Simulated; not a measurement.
# TiTe2 monolayer (1T): optical mode 3 Eu against strain, fitted and tested on a withheld row

System: TiTe2 monolayer (1T), 1 Ti and 2 Te in the cell. From the study “TiTe2 monolayer (1T) under biaxial strain in the plane of the sheet”.

Method: DFT PBE, scalar-relativistic, plane waves, PAW; PAW set soft_1. Settings shared by all rows: cutoff 420 eV. These are harmonic frequencies at zero temperature: anharmonic shifts, linewidths and thermal expansion are left out. Spin-orbit coupling is left out, which can matter for the heavy elements here. The starting cell was built on a prototype and not taken from a measurement. Only the zone centre was solved, so an instability at another wavevector cannot show here.

Optical modes are counted from below at rest and tracked from member to member by their patterns, and modes that stay within 0.3 cm⁻¹ of each other stand once; labels, where given, are those at rest; the cell is clamped and the atoms are relaxed; all runs use 12×12×1 k points and Methfessel-Paxton smearing of 0.2 eV.

Results; the value marked ? is withheld:

```csv
strain (%),optical mode 3 Eu (cm⁻¹)
-3,176.87
-2,171.37
-1,163.82
0,155.11
1,146.57
2,?
3,135.50
4,133.28
5,131.86
```

Fit the rows given and predict the optical mode 3 Eu at strain = 2 %.

**Law.** A mode that keeps its pattern shifts smoothly with strain, linearly at first; a cubic holds the slope and its change. In symbols, ω = c0 + c1 x + c2 x² + c3 x³, x in %, with optical mode 3 Eu in cm⁻¹.

**Fit.** Least squares on 8 rows gives c0 = 155.279, c1 = -8.0047, c2 = 0.11752 and c3 = 0.11348.

```csv
strain (%),computed,fit,computed − fit
-3,176.87,177.287,-0.417
-2,171.37,170.851,0.519
-1,163.82,163.288,0.532
0,155.11,155.279,-0.169
1,146.57,147.505,-0.935
3,135.50,135.387,0.113
4,133.28,132.403,0.877
5,131.86,132.379,-0.518
```

At zero strain the mode shifts by -8 cm⁻¹, or -5.16 %, for each percent of strain.

**Prediction.** At strain = 2 % the law predicts 140.648 cm⁻¹. The computed value is 139.77 cm⁻¹, 0.878 below the prediction (0.6 % of it). The row lies between fitted rows, so this is an interpolation. The miss is 1.5 times the rms residual of the fit, 0.579.

Measured cost of this study's runs, whether or not they are used above (PBE, TiTe2, 3 atoms, cutoff 420 eV), all on 8 threads of AMD EPYC 9B45 (Zen 5), shared host:

| run | k-mesh | runs | wall time |
| --- | --- | --- | --- |
| cell relaxation | 6×6×1 | 1 | 3.7 s |
| cell relaxation | 12×12×1 | 2 | 3.7 to 5.8 s each |
| DFPT phonons | 12×12×1 | 9 | 19 to 22 s each |
| relaxation of atoms | 12×12×1 | 8 | 3 to 3.9 s each |

[Logs are printed without paths, hosts, clocks, repeated set-up lines and the standing remarks that a program may print on its own settings, such as how far it seeks lower states.]

[Hosts, paths, dates, database ids (printed as entryN), source tags and the programs' standing remarks are cut or masked in the printed files.]
